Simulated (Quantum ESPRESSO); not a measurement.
# Voltage at the next charge: Sc(0001), 4 layers, one monolayer of S on fcc sites against an electrode

**Set-up.** Quantum ESPRESSO 7.5, PBE, GBRV ultrasoft; ESM with bc3, a metal electrode 6.12 Å above the top atoms; cell area 9.488 Å²; ions fixed. V is the potential energy of an electron at the electrode over the slab's Fermi level, divided by e, so that it equals the work function at zero charge; positive charge removes electrons.

```tsv
charge (e a cell)	V (V)
0	5.621
0.0142	7.043
0.0285	8.480
```

One more run was made and is withheld. What is V at a charge of 0.0569 e, and what capacitance do the rows imply?

**Fit.** The last two rows give dV/dq = (8.480 − 7.043)/(0.0285 − 0.0142) = 100.5 V/e, so C = 1602/(9.488 × 100.5) = 1.68 µF/cm², an effective gap of 8.854/1.68 = 5.27 Å. At constant C, V = 8.480 + 100.5 × 0.0284 = 11.33 V.

**Check.** V = 11.357 V; the estimate misses by −0.02 V, 0.8 % of the step. Over the three intervals C goes 1.69, 1.68 and 1.67 µF/cm².

Caveats: Vacuum fills the gap; a dielectric or electrolyte would change C. The slab is thin.

Wall times in the study that this comes from, which may hold more runs than are used here (Quantum ESPRESSO's pw.x, SCF, PBE, Sc4S, 5 atoms, k-mesh 12×12×1, cutoff 40 Ry): 4 runs, 94 s to 1.7 min each, on 4 MPI ranks of Arm Neoverse V2, shared host.

[Logs are printed without paths, hosts, clocks, repeated set-up lines and the standing remarks that a program may print on its own settings, such as how far it seeks lower states.]
